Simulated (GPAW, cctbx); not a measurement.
# HfO2: deformation density and structure factors from DFT

Aim: compute the bonding part of the density of HfO2, find which reflections carry it, and see how it biases an ordinary refinement.

The structure was built from the fluorite structure type, with a starting volume within about 10 % of a database entry's, and then relaxed; it need not be the stable form. All numbers below are calculated.

## 1. Find the equilibrium geometry

The density hangs on the geometry, so cell and atoms are relaxed first, with the symmetry held. The cutoff is set higher than for the density because stress converges slowly with plane waves.

Settings: GPAW 26.7.0, PBE, 900 eV, 5×5×5 k-points, Fermi–Dirac width 0.05 eV, BFGS to 0.03 eV/Å.

```text
cell
1.0
     0.000000000    2.616175443    2.616175443
     2.616175443    0.000000000    2.616175443
     2.616175443    2.616175443    0.000000000
Hf O
1 2
Direct
0.000000000 0.000000000 0.000000000
0.250000000 0.250000000 0.250000000
0.750000000 0.750000000 0.750000000
```

```console
$ OMP_NUM_THREADS=1 mpirun -n 4 gpaw python run.py > gpaw.log
```

```text
BFGS:    0      -27.972908        1.251317
BFGS:    1      -28.032988        0.988196
BFGS:    2      -28.124536        0.106714
BFGS:    3      -28.125524        0.007596
cell  3.6043 3.6043 3.6043  60.00 60.00 60.00
volume 33.109 A^3, largest force 0.000 eV/A, largest stress 0.11 GPa
```

After 3 steps the volume has changed by -7.5 % and the energy by -0.153 eV; the largest stress left is 0.11 GPa. It took 25 s on 4 cores of Arm Neoverse N1 (shared host), peak memory 0.7 GiB.

Relaxed structure: Fm-3m (no. 225), a = 5.0973 Å, b = 5.0973 Å, c = 5.0973 Å, α = 90.00°, β = 90.00°, γ = 90.00°.

```
atom  mult.    x    y    z
 Hf1      4    0    0    0
  O1      8  1/4  3/4  3/4
```

## 2. Density and charge transfer

X-rays see the whole electron density, so the PAW density is rebuilt with its core regions. Subtracting spherical free atoms from the same code cancels the cores and leaves the deformation density Δρ, the part due to bonding.

Settings: PBE, 550 eV, 6×6×6 k-points, Fermi–Dirac width 0.05 eV; primitive cell of 3 atoms.

```console
$ OMP_NUM_THREADS=1 mpirun -n 4 gpaw python run.py > gpaw.log
```

```text
|iter:   1|       0s |  -31.739528 | -0.15 |       |
|iter:   2|       0s |  -30.635904 | -1.90 | -0.81 |
|iter:   3|       1s |  -27.737979 | -0.74 | -0.86 |
...
|iter:   7|       2s |  -27.742727c| -5.64 | -3.29 |
|iter:   8|       2s |  -27.742731c| -6.88 | -3.77 |
|iter:   9|       2s |  -27.742731c| -8.37c| -4.65c|
```

```text
grid (40, 40, 40)  electrons 88.000  moved by bonding 0.999 e
deformation density beyond 0.5 A of the nuclei: max 0.244, min -0.157 e/A^3
atom        x       y       z   Voronoi charge  moment
Hf1    0.0000  0.0000  0.0000      0.602       0.00
O 2    0.2500  0.2500  0.2500     -0.301       0.00
O 3    0.7500  0.7500  0.7500     -0.301       0.00
mean inner potential of superposed free atoms 24.662 V
total magnetic moment 0.000 muB
```

Deformation density in a plane through the shortest contact of the Hf atom at the origin, in 0.01 e/Å³ (clipped at ±99); x from -1.6 to 3.8 Å, y from 2.4 down to -2.4 Å:

```text
  9  18   .   .  12   3  -3  -4  -4  -4  -4  -3   3  13   .   .
 14  22   .   .  13   4  -3  -4  -4  -4  -4  -3   3  13   .   .
  5  12  17  24  12   1  -4  -5  -4  -4  -4  -3   1   9  15  11
 -1   3   9  12   4  -6  -9  -7  -4  -3  -2  -2  -1   2   5   5
  3  -2  -4  -4  -2 -11 -15 -10  -3   3   6   7   4  -1  -2  -3
 13   4  -7  -2   .   .  -8  -7   5  14   .   .  12   3  -3  -4
 24   9  -2   3   .   .   3  -2  12  24   .   .  12   5  -2  -4
 13   3  -8  -7   .   .  -3  -6   5  14   .   .  15   4  -3  -4
  2  -4 -10 -15  -9  -2  -4  -4  -1   4  10  15   9  -3  -7  -7
 -3  -5  -7  -9  -5   6  12   8   2  -1  -2  -2  -3 -10 -15 -10
 -4  -4  -5  -4   3  14  23  16  11   4  -7  -5   3  -3 -10 -10
 -4  -4  -4  -2   5  13   .   .  23  12  -2   3   .   .   2  -3
 -4  -4  -4  -3   4  13   .   .  17   8  -6  -5   .   .   0  -6
```

Atoms in or within 0.15 Å of the plane: Hf (2.9, -2.1), Hf (0.0, 0.0), O (2.2, 0.0), O (-0.7, 2.1), O (3.7, 2.1), O (0.7, -2.1) Å. Dots mark points within about 0.45 Å of a nucleus; large values next to them are atomic features.

O gains most (-0.30 e) and Hf loses most (+0.60 e), as electronegativity suggests. Such charges fall far short of formal ones, since overlapping free atoms already put density on their neighbours. Along the shortest contact from the Hf atom at the map's origin, Hf–O at 2.21 Å, Δρ is +0.03 e/Å³ at the midpoint and highest, +0.24, 1.61 Å from Hf (points within 0.5 Å of a nucleus left out): little sits at the middle, as in a polar contact, whose build-up shifts to the more electronegative atom. At the midpoints of other shortest contacts it is -0.01 (O–O, 2.55 Å) e/Å³. Point values carry grid noise of about 0.01 e/Å³. The run needed 9 iterations, 9.4 s.

## 3. Structure factors

The Fourier components of Δρ, added to those of the free atoms, give the static X-ray structure factors; the Mott–Bethe relation turns them into the Fourier components V of the potential that fast electrons feel.

```text
static structure factors of the conventional cell: F in electrons, V (Mott-Bethe) in volts
   h  k  l      d  |F| table  |F| free   |F| DFT   change   |V| free  |V| DFT  change %
   1  1  1  2.9429   251.669   251.536   251.353   -0.183    10.930   10.985      0.5
   0  2  0  2.5487   198.972   198.991   195.719   -3.272     5.622    6.358     13.1
   0  2  2  1.8022   257.618   256.935   258.340    1.405    10.685   10.527     -1.5
   1  3  1  1.5369   209.621   209.167   209.186    0.019     6.444    6.443     -0.0
   2  2  2  1.4715   177.027   176.631   176.864    0.233     3.550    3.532     -0.5
   0  4  0  1.2743   217.206   216.974   216.500   -0.474     7.589    7.615      0.4
   1  3  3  1.1694   184.322   184.074   184.465    0.391     4.918    4.900     -0.4
   0  4  2  1.1398   160.155   159.820   160.014    0.193     2.886    2.877     -0.3
   2  4  2  1.0405   192.255   192.099   192.020   -0.079     5.991    5.994      0.0
   3  3  3  0.9810   166.777   166.486   166.254   -0.232     4.047    4.055      0.2
   1  5  1  0.9810   166.777   166.486   166.357   -0.130     4.047    4.051      0.1
   0  4  4  0.9011   174.904   174.645   174.595   -0.050     4.984    4.985      0.0
```

The largest X-ray change is -3.27 e on 020, 1.6 % of |F|. For electrons V goes as (Z − F)/g², so a change of F counts against Z − F, which is small at low angle and wherever the atoms' terms cancel: |V| of 020 moves by +13.1 % (5.62 to 6.36 V) against -1.6 % in |F|. The last three rows change by 0.23 e or less, against 3.27 e at the top: the effect is concentrated at low angle. The tabulated Hartree–Fock atoms differ from the free DFT atoms by up to 0.68 e, so the choice of reference atom matters too.

## 4. Which functional?

The same geometry is run with other functionals, to see whether the bonding signal is larger than the spread between approximations. Free atoms are LDA for LDA and PBE otherwise, meta-GGAs and hybrids keep PBE cores; hybrids take a coarser mesh, so PBE is repeated on it.

```
                 run  ΔF 020 (e)  ΔF 022 (e)  ΔF 040 (e)  q(O) (e)  moved (e)    time
                 PBE      -3.272      +1.405      -0.474    -0.301      0.999   9.4 s
                 LDA      -3.131      +1.300      -0.488    -0.293      0.952   8.9 s
              revPBE      -3.317      +1.444      -0.483    -0.304      1.017   9.4 s
              r2SCAN      -3.438      +1.553      -0.527    -0.323      1.080    14 s
         HSE06 4×4×4      -3.574      +1.444      -0.537    -0.340      1.087  14 min
           PBE 4×4×4      -3.273      +1.405      -0.474    -0.301      1.000   8.6 s
          PBE 300 eV      -2.707      +0.676      -1.345    -0.290      1.126   7.2 s
          PBE 750 eV      -3.282      +1.420      -0.446    -0.302      0.981    13 s
           PBE 3×3×3      -3.279      +1.405      -0.472    -0.301      1.001   8.2 s
PBE 150 eV (unsound)      +0.959      -3.474      -5.646    -0.198      2.318   6.2 s
```

At the base's settings ΔF(020) spans -3.438 to -3.131 e, a spread of 9 % of the PBE value; over the three listed reflections the spread is at most 18 %, so sign and size hold across the functionals. Like for like on the coarse mesh, ΔF(020) goes from -3.273 e (PBE) to -3.574 e (HSE06), at 98 times the time; the mesh alone moves PBE by -0.001 e. The run marked unsound (cutoff far too low) misses ΔF(020) by 4.231 e. The hybrid runs use crystal symmetry and a single coarse mesh, with no separate check of either. Times are from shared hosts.

## 5. What a spherical-atom refinement makes of it

Routine crystallography fits spherical atoms. To see the bias, intensities are simulated from tabulated atoms plus the DFT change ΔF, so that bonding alone can misfit (2108 reflections of the full sphere, merged to the counts below, to 0.4 Å, 1 % proportional noise plus counting noise, assumed isotropic U as listed, Δρ smeared by the mean U) and refined with cctbx over different ranges.

| range | data | R1 | GooF | U Hf1 (true 0.0051) | U O1 (true 0.0106) | largest shift (Å) | Δρ max, min (e/Å³) |
| --- | --- | --- | --- | --- | --- | --- | --- |
| all data | 79 | 0.0020 | 1.32 | 0.0051 | 0.0105 | 0.0000 | 0.35, -0.48 |
| low resolution, d > 0.84 | 15 | 0.0027 | 2.29 | 0.0051 | 0.0103 | 0.0000 | 0.19, -0.13 |
| high order, d < 0.75 | 61 | 0.0015 | 0.97 | 0.0051 | 0.0105 | 0.0000 | 0.15, -0.22 |
| occupancies free, d > 0.7 | 22 | 0.0022 | 1.72 | 0.0051 | 0.0121 | 0.0000 | 0.17, -0.31 |

With all data GooF is 1.32, so the misfit of spherical atoms stands above the noise; the top residual peak lies 0.64 Å from O and 1.57 Å from Hf. No U is off by more than 3 s.u. at low resolution. Symmetry fixes every coordinate, so the shifts are zero by construction. With Hf1 held at 1 and the scale free, the other occupancies refine to O1 1.038(0.013), within three s.u. of full.

## 6. Answer

Bonding moves 1.00 e in the primitive cell of HfO2 and changes the structure factors of the conventional cell in the table above by at most 3.27 e (020, 1.6 %). The shortest bond, Hf–O, has Δρ = +0.03 e/Å³ at its midpoint, low for a shared bond; with the charge transfer this is a polar contact. At the base's settings ΔF(020) spans -3.438 to -3.131 e, a spread of 9 % of the PBE value; over the three listed reflections the spread is at most 18 %, so sign and size hold across the functionals. With all data GooF is 1.32, so the misfit of spherical atoms stands above the noise. Limits: static density, frozen cores, no spin–orbit coupling.

[Outputs are excerpts: Python notices, other lines and further rows are left out; steps that failed or that the build refused (PBEsol, TPSS) are not shown.]

[Logs are printed without paths, hosts, clocks, repeated set-up lines and the standing remarks that a program may print on its own settings, such as how far it seeks lower states.]
